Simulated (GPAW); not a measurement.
# TiO2 (Anatase, I4_1/amd): the Ti K absorption edge, part 2 of 4

Aim: the dependence of the Ti K near-edge features of TiO2 (Anatase, I4_1/amd) on volume.

GPAW 26.7.0; X-ray absorption from dipole matrix elements to empty bands, plane-wave PAW revPBE.

So far. Step 2 (The field without a hole): The mesh shows a gap of 2.16 eV, so the hole is first treated in a charged cell, without the excited electron.

### 4. Spectrum with FCH, Ti atom 1

The holes are 5.4 Å apart. In GPAW the data set carries the hole's charge, so charge=0 means a charged cell and charge=-1 a neutral one. The excited electron is left out and a uniform background balances the charge. After the field has converged, empty bands are computed with the density fixed and the dipole matrix elements are summed.

The absorber has 4 O at 1.93 Å and 2 O at 1.98 Å (distorted octahedral, site symmetry -4m2).

File xas.py:

```python
import numpy as np
from ase import Atoms
from ase.parallel import parprint, paropen
from gpaw import GPAW, PW, FermiDirac, Mixer, MixerDif, setup_paths
from gpaw.test import gen
setup_paths.insert(0, '.')
gen('Ti', name='fch1s', xcname='revPBE', corehole=(1, 0, 1), write_xml=True)
from gpaw.mpi import world
world.barrier()

atoms = Atoms('Ti4O8',
    cell=[[3.7842, -3.7842, 0],
     [3.7842, 3.7842, 0],
     [-1.8921, 1.8921, 4.7573]],
    scaled_positions=[[0, 0.25, 0.5],
     [0.5, 0.75, 0.5],
     [0, 0, 0],
     [0.5, 0.5, 0],
     [0.7919, 0, 0.5838],
     [0.2919, 0.5, 0.5838],
     [0.7919, 0.25, 0.0838],
     [0.2919, 0.75, 0.0838],
     [0.2081, 0.25, 0.9162],
     [0.7081, 0.75, 0.9162],
     [0.2081, 0, 0.4162],
     [0.7081, 0.5, 0.4162]],
    pbc=True)
atoms.calc = calc = GPAW(legacy_gpaw=True, mode=PW(500, force_complex_dtype=True), xc='revPBE', setups={0: 'fch1s'},
    kpts={'size': (4, 3, 4), 'gamma': True}, occupations=FermiDirac(0.02),
    charge=0, mixer=Mixer(0.1, 5, 50), maxiter=150,
    convergence={'density': 0.0001, 'eigenstates': 1e-6}, txt='scf.txt')
energy = atoms.get_potential_energy() + calc.get_reference_energy()
ef = calc.get_fermi_level()
out = dict(energy=energy, fermi=ef, forces=atoms.get_forces().tolist())
parprint(f'all-electron energy {energy:.4f} eV, Fermi level {ef:.4f} eV')
ev = np.array([[calc.get_eigenvalues(k, s) for k in range(len(calc.get_ibz_k_points()))] for s in range(calc.get_number_of_spins())])
out['homo'], out['lumo'], out['counts'] = ev[ev < ef].max(), ev[ev > ef].min(), sorted(set((ev < ef).sum((0, 2)).tolist()))
out['filled'] = (ev[:, 0] < ef).sum(1).tolist()

from ase.units import Ha
from gpaw.xas import dipole_matrix_elements
nb = int(calc.get_number_of_electrons() / 2) + 104
top, nb = nb, nb + 8 + nb // 12
nscf = calc.fixed_density(kpts={'size': (5, 5, 5), 'gamma': True}, nbands=nb,
    convergence={'bands': top, 'eigenstates': 5e-3}, maxiter=60, txt='nscf.txt')
cell = atoms.cell.array
ops = [cell.T @ U.T @ np.linalg.inv(cell.T) for U in nscf.wfs.kd.symmetry.op_scc]
filled = [48]  # bands filled in the ground state, by spin
E = np.arange(-6, 34, 0.1)
fwhm = np.interp(E, [4, 25], [0.94, 3.5])
Y, X, zero, highest = 0, 0, 1e9, 1e9
for spin in range(nscf.get_number_of_spins()):
    wfs = nscf.wfs
    mine = wfs.bd.get_slice()  # this rank's bands
    A = dipole_matrix_elements(wfs.setups[0])
    eps = np.zeros((wfs.kd.nibzkpts, nb))
    d = np.zeros((3, A.shape[1], wfs.kd.nibzkpts, nb), complex)
    for kpt in wfs.kpt_u:
        if kpt.s == spin and 0 in kpt.P_ani:
            eps[kpt.k, mine] = kpt.eps_n * Ha
            d[:, :, kpt.k, mine] = (kpt.weight * wfs.nspins / 2) ** 0.5 * np.inner(A, kpt.P_ani[0])
    world.sum(eps)
    world.sum(d)
    T = np.einsum('amkn,bmkn->abkn', d, d.conj()).real
    T = sum(np.einsum('ai,ijkn,bj->abkn', R, T, R) for R in ops) / len(ops)
    empty = np.ones_like(eps, bool) & (np.arange(nb) >= filled[spin])
    zero, highest = min(zero, eps[empty].min()), min(highest, eps[:, top - 1].min())
    lines = [(eps, T, empty)] if spin == 0 else lines + [(eps, T, empty)]
for eps, T, empty in lines:
    f = np.einsum('aakn->akn', T).reshape(3, -1)
    x = eps.ravel() - zero
    w = np.interp(x, E, fwhm) / 2.35482
    g = np.exp(-0.5 * ((E[:, None] - x) / w) ** 2) / (w * (2 * np.pi) ** 0.5)
    Y = Y + (f * empty.ravel()) @ g.T
    X = X + (f * ~empty.ravel()) @ g.T
out.update(E=E.round(2).tolist(), xas=Y.tolist(), xes=X.tolist(), zero=zero, valid=highest - zero, nk=len(eps), nb=nb)
for i in range(0, len(E), 10):
    parprint(f'{E[i]:7.2f}', *(f'{v:10.3e}' for v in Y[:, i]))
import json
with paropen('out.json', 'w') as f:
    json.dump(out, f)
```

The run is started by

```
$ OMP_NUM_THREADS=1 mpirun -n 4 gpaw python xas.py
```

Numbers of over 12 decimals in the logs are rounded to 6 here.

What it wrote:

```text
Input parameters:
  convergence: {density: 0.0001,
                eigenstates: 1e-06}
  kpts: {gamma: True,
         size: (4, 3, 4)}
  maxiter: 150
  mixer: {backend: pulay,
          beta: 0.1,
          method: separate,
          nmaxold: 5,
          weight: 50}
  mode: {ecut: 500.0,
         force_complex_dtype: True,
         name: pw}
  occupations: {fixmagmom: False,
                name: fermi-dirac,
                width: 0.02}
  setups: {0: fch1s}
  xc: revPBE

Initialize ...

[... PAW data sets ...]

Reference energy: -104253.326217  # eV

Spin-paired calculation

[... convergence settings ...]
Symmetries present (total): 2
  [... symmetry matrices ...]

48 k-points: 4 x 3 x 4 Monkhorst-Pack grid + [1/8,0.000000,1/8]
20 k-points in the irreducible part of the Brillouin zone
       k-points in crystal coordinates                weights
   0:     0.00000000    0.00000000    0.00000000          1/48
   1:     0.00000000    0.00000000    0.25000000          2/48
   2:     0.00000000    0.00000000    0.50000000          1/48
   3:     0.00000000    0.33333333    0.00000000          2/48
   4:     0.00000000    0.33333333    0.25000000          4/48
   5:     0.00000000    0.33333333    0.50000000          2/48
   6:     0.25000000    0.00000000   -0.25000000          2/48
   7:     0.25000000    0.00000000    0.00000000          2/48
   8:     0.25000000    0.00000000    0.25000000          2/48
   9:     0.25000000    0.00000000    0.50000000          2/48
          ...
  19:     0.50000000    0.33333333    0.50000000          2/48

Wave functions: Plane wave expansion
  Cutoff energy: 500.000 eV
  Number of coefficients (min, max): 3419, 3480
  Pulay-stress correction: 0.000000 eV/Ang^3 (de/decut=0.000000)
  Using FFTW library
  Wavefunction extrapolation:
    Improved wavefunction reuse through dual PAW basis

Occupation numbers: Fermi-Dirac:
  width: 0.0200  # eV

Eigensolver
   Davidson(niter=2)

Densities:
  Coarse grid: 28*28*30 grid
  Fine grid: 56*56*60 grid
  Total Charge: 1.000000

Density mixing:
  Method: separate
  Backend: pulay
  Linear mixing parameter: 0.1
  old densities: 5
  Width of damping distribution: 1.1
  Damping of long wavelength oscillations: 50

[... Hamiltonian set-up ...]
Number of atoms: 12
Number of atomic orbitals: 84
Number of bands in calculation: 62
Number of valence electrons: 96
Bands to converge: occupied

... initialized

Initializing position-dependent things.

Density initialized from atomic densities
Creating initial wave functions:
  62 bands from LCAO basis set

          O        O

          Ti  O    Ti

        O   O     OO

        Ti        Ti
                O

Atomic positions and initial magnetic moments

Positions:
   0 Ti     0.000000    1.892100    2.378650    ( 0.0000,  0.0000,  0.0000)
   1 Ti     3.784200    1.892100    2.378650    ( 0.0000,  0.0000,  0.0000)
   2 Ti     0.000000    0.000000    0.000000    ( 0.0000,  0.0000,  0.0000)
   3 Ti     3.784200    0.000000    0.000000    ( 0.0000,  0.0000,  0.0000)
   4 O      1.892100   -1.892100    2.777312    ( 0.0000,  0.0000,  0.0000)
   5 O      1.892100    1.892100    2.777312    ( 0.0000,  0.0000,  0.0000)
   6 O      3.784200   -1.892100    0.398662    ( 0.0000,  0.0000,  0.0000)
   7 O      3.784200    1.892100    0.398662    ( 0.0000,  0.0000,  0.0000)
   8 O     -0.000000    1.892100    4.358638    ( 0.0000,  0.0000,  0.0000)
   9 O      3.784200    1.892100    4.358638    ( 0.0000,  0.0000,  0.0000)
  10 O     -0.000000    0.000000    1.979988    ( 0.0000,  0.0000,  0.0000)
  11 O      3.784200    0.000000    1.979988    ( 0.0000,  0.0000,  0.0000)

Unit cell:
           periodic     x           y           z      points  spacing
  1. axis:    yes    3.784200   -3.784200    0.000000    28     0.1666
  2. axis:    yes    3.784200    3.784200    0.000000    28     0.1911
  3. axis:    yes   -1.892100    1.892100    4.757300    30     0.1586

  Lengths:   5.351667   5.351667   5.458204
  Angles:   90.000000 119.356402  90.000000

Effective grid spacing dv^(1/3) = 0.1796

iter:   1  -127.750066
iter:   2  -119.229581   -0.84  -0.97
iter:   3  -113.646455   +0.37  -1.05
iter:   4  -113.017802   -0.70  -1.42
iter:   5  -112.877789   -1.70  -1.45
iter:   6  -113.015332   -1.48  -1.50
iter:   7  -112.991066   -2.52  -2.14
iter:   8  -112.987501c  -3.32  -2.49
iter:   9  -112.985954c  -3.95  -2.59
iter:  10  -112.985444c  -3.75  -2.64
iter:  11  -112.985978c  -4.01  -2.85
iter:  12  -112.985926c  -4.59  -3.13
iter:  13  -112.985936c  -4.77  -3.30
iter:  14  -112.985883c  -4.89  -3.51
iter:  15  -112.985875c  -5.43  -3.78
iter:  16  -112.985873c  -6.53c -4.13c

Converged after 16 iterations.

Dipole moment: (-0.034404, -0.034404, 0.000000) |e|*Ang

Energy contributions relative to reference atoms: (reference = -104253.326217)

Kinetic:        +71.845171
Potential:     -106.801432
External:        +0.000000
XC:             -78.795447
Entropy (-ST):   -0.000000
Local:           +0.765835
SIC:             +0.000000
--------------------------
Free energy:   -112.985873
Extrapolated:  -112.985873

Showing only first 2 kpts
 Kpt  Band  Eigenvalues  Occupancy
  0    46      3.90985    2.00000
  0    47      4.05092    2.00000
  0    48      5.00649    0.00000
  0    49      5.67451    0.00000

  1    46      3.76921    2.00000
  1    47      3.88863    2.00000
  1    48      5.03881    0.00000
[...]
Fermi level: 4.49598

Gap: 0.936 eV
Transition (v -> c):
  (s=0, k=2, n=47, [0.00, 0.00, 0.50]) -> (s=0, k=0, n=48, [0.00, 0.00, 0.00])
Direct/indirect transitions are different
Direct gap: 0.956 eV
Transition at: (s=0, k=0, n=47, [0.00, 0.00, 0.00])

Forces in eV/Ang:
  0 Ti    0.00010    0.00010    0.00000
  1 Ti    0.00010    0.00010    0.00000
  2 Ti   -0.57931   -0.57931    0.00000
  3 Ti    0.57911    0.57911    0.00000
  4 O     1.59109    0.03107   -0.62369
  5 O    -1.59363   -0.02982   -0.62365
  6 O    -0.00065    0.00130    1.13076
  7 O    -0.00065    0.00131   -0.02268
  8 O     0.00130   -0.00065   -1.13076
  9 O     0.00131   -0.00065    0.02268
 10 O     0.03107    1.59109    0.62369
 11 O    -0.02982   -1.59363    0.62365
Scalar-relativistic atomic revPBE calculation for Ti (Titanium, Z=22)
Core hole in 1s state (1s occupation: 1.0)
600 radial gridpoints.
|------------------------------------------------|
|------------------------------------------------|
[... the atom generator's iteration count ...]

Energy contributions:
-------------------------
Kinetic:     +674.555494
XC:           -35.528811
Potential:  -1309.014131
-------------------------
Total:       -669.987449

state      eigenvalue         ekin         rmax
-----------------------------------------------
1s^1.0 :  -188.350914   241.693283        0.045
2s^2.0 :   -22.070789    44.178333        0.261
2p^6.0 :   -19.007405    43.735336        0.209
3s^2.0 :    -3.000876     9.433296        0.829
3p^6.0 :    -2.109989     8.328289        0.841
3d^2.0 :    -0.653778     5.317498        0.857
4s^2.0 :    -0.451735     1.311103        2.541
4p^0.0 :    -0.293614     0.932887        2.975
-----------------------------------------------
(units: Bohr and Hartree)

Generating PAW setup
Kinetic energy of the core from tauc = 595.552468
Cutoffs:
rc(s)=2.400
rc(p)=2.000
rc(d)=2.000
rc(vbar)=1.800
rc(comp)=2.300
rc(nct)=2.400

Kinetic energy of the core states: 592.461964
Charge: 1.0
Core electrons: 9.0
Valence electrons: 12.0
Pseudo-core charge: 0.000000
Shape function alpha=1.890
Pseudo-electron charge 5.302534
state    eigenvalue         norm
--------------------------------
3s(2) :    -3.000876     0.214950
4s(2) :    -0.451735     1.018857
3p(6) :    -2.109989     0.332686
4p(0) :    -0.293614     0.969289
3d(2) :    -0.653778     0.419401
*d    :     0.346222
--------------------------------

Diagonalizing with gridspacing h=0.050

state   all-electron     PAW
-------------------------------
3s:      -3.000876    -3.001156
3p:      -2.109989    -2.110637
3d:      -0.653778    -0.654373
*f:                   -0.031149
-------------------------------
all-electron energy -104366.3121 eV, Fermi level 4.4960 eV
[...]
31.00  5.690e-07  5.690e-07  4.950e-07
  32.00  5.793e-07  5.793e-07  5.361e-07
  33.00  6.055e-07  6.055e-07  6.082e-07
```

Run time: 1.8 min. Hardware: 4 MPI ranks of Arm Neoverse V2, shared host; peak memory 0.46 GiB; 7.3 min of CPU time.

The Ti K spectrum, Ti atom 1, full core hole (charged cell) (energy from the lowest empty level; intensity scaled to a mean of 1 over the first 20 eV; polarised curves are means over the symmetry-equivalent atoms):

```csv
E (eV),isotropic,ε ⊥ c,ε ∥ c
-2.0,0.00,0.00,0.00
-1.5,0.00,0.00,0.00
-1.0,0.00,0.00,0.00
-0.5,0.01,0.01,0.00
0.0,0.08,0.11,0.01
0.5,0.22,0.32,0.02
1.0,0.15,0.22,0.01
1.5,0.04,0.06,0.01
2.0,0.10,0.12,0.06
2.5,0.29,0.31,0.24
3.0,0.39,0.41,0.35
3.5,0.30,0.30,0.29
4.0,0.17,0.15,0.21
4.5,0.17,0.17,0.17
5.0,0.34,0.35,0.32
5.5,0.44,0.42,0.48
6.0,0.30,0.27,0.35
6.5,0.11,0.10,0.12
7.0,0.03,0.03,0.04
7.5,0.03,0.02,0.05
8.0,0.05,0.03,0.09
8.5,0.09,0.05,0.15
9.0,0.14,0.10,0.23
9.5,0.22,0.17,0.32
10.0,0.32,0.27,0.40
10.5,0.44,0.42,0.47
11.0,0.56,0.58,0.51
11.5,0.64,0.69,0.55
12.0,0.67,0.71,0.58
12.5,0.68,0.70,0.65
13.0,0.75,0.72,0.79
13.5,0.90,0.85,1.00
14.0,1.11,1.08,1.18
14.5,1.38,1.43,1.29
15.0,1.72,1.89,1.37
15.5,2.14,2.42,1.57
16.0,2.59,2.88,2.01
16.5,3.00,3.14,2.72
17.0,3.27,3.14,3.52
17.5,3.35,2.96,4.15
18.0,3.26,2.72,4.35
18.5,3.05,2.53,4.08
19.0,2.80,2.44,3.51
19.5,2.58,2.42,2.89
20.0,2.43,2.44,2.41
20.5,2.34,2.44,2.13
21.0,2.29,2.41,2.04
21.5,2.23,2.32,2.06
22.0,2.17,2.19,2.11
22.5,2.08,2.06,2.13
23.0,2.00,1.94,2.13
23.5,1.94,1.86,2.09
24.0,1.90,1.83,2.04
24.5,1.89,1.84,2.01
25.0,1.90,1.85,1.99
25.5,1.90,1.86,1.98
26.0,1.89,1.85,1.98
26.5,1.87,1.82,1.96
27.0,1.82,1.78,1.92
27.5,1.78,1.74,1.87
28.0,1.75,1.71,1.82
28.5,1.73,1.72,1.76
29.0,1.74,1.76,1.72
29.5,1.77,1.81,1.69
30.0,1.80,1.87,1.67
30.5,1.83,1.91,1.66
31.0,1.85,1.94,1.69
31.5,1.88,1.95,1.74
32.0,1.92,1.97,1.83
```

Main maxima below 30 eV (height): 0.6 eV (0.23), 3.0 eV (0.39), 5.4 eV (0.44) and 17.5 eV (3.35). A K edge sees empty p states. The first eV above the zero hold little dipole weight, as the lowest empty bands are of d character; the main edge, of 4p character, rises through 0.6 near 11 eV above the zero.

The hole costs E(hole) − E(ground) = 4980.14 eV, and the lowest empty level of the hole cell on the spectrum's mesh lies at 5.01 eV, which puts the zero at 4985.15 eV. One term is added: -22.82 eV, since the hole is spin-paired here and a spin-polarised one costs that much less in the free atom (computed apart). The photon energy is then 4962.33 eV. The tabulated edge of the element is 4966 eV. The functional and the charged cell's background leave an error of a few eV in such absolute values.

### 5. Reference energy of the supercell

The cell changes for the next run, so it gets a reference energy of its own.

The cell differs from the one that the last finished run ended in (a 5.352 → 5.242 Å, b 5.352 → 5.242 Å, c 5.458 → 5.347 Å).

File scf.py:

```python
import numpy as np
from ase import Atoms
from ase.parallel import parprint, paropen
from gpaw import GPAW, PW, FermiDirac, Mixer, MixerDif, setup_paths
from gpaw.test import gen
setup_paths.insert(0, '.')
gen('Ti', name='nch1s', xcname='revPBE', corehole=(1, 0, 0), write_xml=True)
from gpaw.mpi import world
world.barrier()

atoms = Atoms('Ti4O8',
    cell=[[3.70694975, -3.70694975, 0],
     [3.70694975, 3.70694975, 0],
     [-1.85347488, 1.85347488, 4.66018499]],
    scaled_positions=[[0, 0.25, 0.5],
     [0.5, 0.75, 0.5],
     [0, 0, 0],
     [0.5, 0.5, 0],
     [0.7919, 0, 0.5838],
     [0.2919, 0.5, 0.5838],
     [0.7919, 0.25, 0.0838],
     [0.2919, 0.75, 0.0838],
     [0.2081, 0.25, 0.9162],
     [0.7081, 0.75, 0.9162],
     [0.2081, 0, 0.4162],
     [0.7081, 0.5, 0.4162]],
    pbc=True)
atoms.calc = calc = GPAW(legacy_gpaw=True, mode=PW(500, force_complex_dtype=True), xc='revPBE', setups={0: 'nch1s'},
    kpts={'size': (4, 3, 4), 'gamma': True}, occupations=FermiDirac(0.02),
    charge=0, mixer=Mixer(0.1, 5, 50), maxiter=150,
    convergence={'density': 0.0001, 'eigenstates': 1e-6}, txt='scf.txt')
energy = atoms.get_potential_energy() + calc.get_reference_energy()
ef = calc.get_fermi_level()
out = dict(energy=energy, fermi=ef, forces=atoms.get_forces().tolist())
parprint(f'all-electron energy {energy:.4f} eV, Fermi level {ef:.4f} eV')
ev = np.array([[calc.get_eigenvalues(k, s) for k in range(len(calc.get_ibz_k_points()))] for s in range(calc.get_number_of_spins())])
out['homo'], out['lumo'], out['counts'] = ev[ev < ef].max(), ev[ev > ef].min(), sorted(set((ev < ef).sum((0, 2)).tolist()))
out['filled'] = (ev[:, 0] < ef).sum(1).tolist()
import json
with paropen('out.json', 'w') as f:
    json.dump(out, f)
```

The run is started by

```
$ OMP_NUM_THREADS=1 mpirun -n 4 gpaw python scf.py
```

What it wrote:

```text
Input parameters:
  convergence: {density: 0.0001,
                eigenstates: 1e-06}
  kpts: {gamma: True,
         size: (4, 3, 4)}
  maxiter: 150
  mixer: {backend: pulay,
          beta: 0.1,
          method: separate,
          nmaxold: 5,
          weight: 50}
  mode: {ecut: 500.0,
         force_complex_dtype: True,
         name: pw}
  occupations: {fixmagmom: False,
                name: fermi-dirac,
[...]
4s(2) :    -0.162691     0.992363
3p(6) :    -1.428688     0.433633
4p(0) :    -0.053464     0.982847
3d(2) :    -0.154679     0.587700
*d    :     0.845321
--------------------------------

Diagonalizing with gridspacing h=0.050

state   all-electron     PAW
-------------------------------
3s:      -2.303672    -2.303971
3p:      -1.428688    -1.429382
3d:      -0.154679    -0.155181
*f:                    0.060914
-------------------------------
all-electron energy -109345.4989 eV, Fermi level 5.6279 eV
[key lines of the parts left out:]
Converged after 22 iterations.
Dipole moment: (0.000013, 0.000013, -0.000000) |e|*Ang
Free energy:    -95.997654
Fermi level: 5.62789
```

Elapsed: 39 s, on 4 MPI ranks; peak memory 0.27 GiB; 2.6 min of CPU time.

Reference energy: -109345.499 eV with the cores included.

### 6. Spectrum with FCH, Ti atom 1

Shorter bonds are expected to push antibonding states and scattering resonances up, and longer ones down; the cell is scaled to test that.

Changed against the first core-hole run: volume scale from 1 to 0.94.

xas.py: that of step 4 with these lines changed.

```diff
@@ -11,5 +11,5 @@
 atoms = Atoms('Ti4O8',
-    cell=[[3.7842, -3.7842, 0],
-     [3.7842, 3.7842, 0],
-     [-1.8921, 1.8921, 4.7573]],
+    cell=[[3.70694975, -3.70694975, 0],
+     [3.70694975, 3.70694975, 0],
+     [-1.85347488, 1.85347488, 4.66018499]],
     scaled_positions=[[0, 0.25, 0.5],
@@ -41,3 +41,3 @@
 from gpaw.xas import dipole_matrix_elements
-nb = int(calc.get_number_of_electrons() / 2) + 104
+nb = int(calc.get_number_of_electrons() / 2) + 99
 top, nb = nb, nb + 8 + nb // 12
```

The run is started by

```
$ OMP_NUM_THREADS=1 mpirun -n 4 gpaw python xas.py
```

What it wrote:

```text
Input parameters:
  convergence: {density: 0.0001,
                eigenstates: 1e-06}
  kpts: {gamma: True,
         size: (4, 3, 4)}
  maxiter: 150
  mixer: {backend: pulay,
          beta: 0.1,
          method: separate,
          nmaxold: 5,
          weight: 50}
  mode: {ecut: 500.0,
         force_complex_dtype: True,
         name: pw}
  occupations: {fixmagmom: False,
                name: fermi-dirac,
[...]
*d    :     0.346222
--------------------------------

Diagonalizing with gridspacing h=0.050

state   all-electron     PAW
-------------------------------
3s:      -3.000876    -3.001156
3p:      -2.109989    -2.110637
3d:      -0.653778    -0.654373
*f:                   -0.031149
-------------------------------
all-electron energy -104366.3128 eV, Fermi level 5.1530 eV
[...]
32.00  5.509e-07  5.509e-07  4.894e-07
  33.00  5.544e-07  5.544e-07  5.253e-07
[key lines of the parts left out:]
Converged after 18 iterations.
Dipole moment: (-0.039810, -0.039810, -0.000000) |e|*Ang
Free energy:   -112.986610
Fermi level: 5.15295
```

Elapsed: 1.9 min, on 4 MPI ranks; peak memory 0.44 GiB; 7.7 min of CPU time.

```csv
E (eV),first run,this run
-2.0,0.00,0.00
-1.0,0.00,0.00
0.0,0.08,0.07
1.0,0.15,0.24
2.0,0.10,0.08
3.0,0.39,0.45
4.0,0.17,0.29
5.0,0.34,0.20
6.0,0.30,0.50
7.0,0.03,0.14
8.0,0.05,0.04
9.0,0.14,0.11
10.0,0.32,0.26
11.0,0.56,0.48
12.0,0.67,0.63
13.0,0.75,0.63
14.0,1.11,0.91
15.0,1.72,1.49
16.0,2.59,2.27
17.0,3.27,3.12
18.0,3.26,3.48
19.0,2.80,3.25
20.0,2.43,2.79
21.0,2.29,2.54
22.0,2.17,2.44
23.0,2.00,2.30
24.0,1.90,2.16
25.0,1.90,2.12
26.0,1.89,2.15
27.0,1.82,2.14
28.0,1.75,2.03
29.0,1.74,1.91
30.0,1.80,1.89
31.0,1.85,1.95
32.0,1.92,2.01
```

Against the first run the r.m.s. difference is 13 %. The highest intensity below 24 eV goes from 17.5 eV (3.35) to 18.1 eV (3.48).

The photon energy of the zero moves by -0.22 eV.

[end of part 2 of 4]

[Banner, clock and machine lines of the logs are left out without a mark of their own.]

[Logs are printed without paths, hosts, clocks, repeated set-up lines and the standing remarks that a program may print on its own settings, such as how far it seeks lower states.]

[Hosts, paths, dates, database ids (printed as entryN), source tags and the programs' standing remarks are cut or masked in the printed files.]

[Lists of maxima count a maximum above −3 eV only where it reaches 4 % of the highest in the window and stands out from its surroundings by 2 % of it (1.5 % where it reaches 55 %); shoulders and weaker maxima are passed over, and of the rest the first, up to two pre-edge ones and the few strongest are named.]
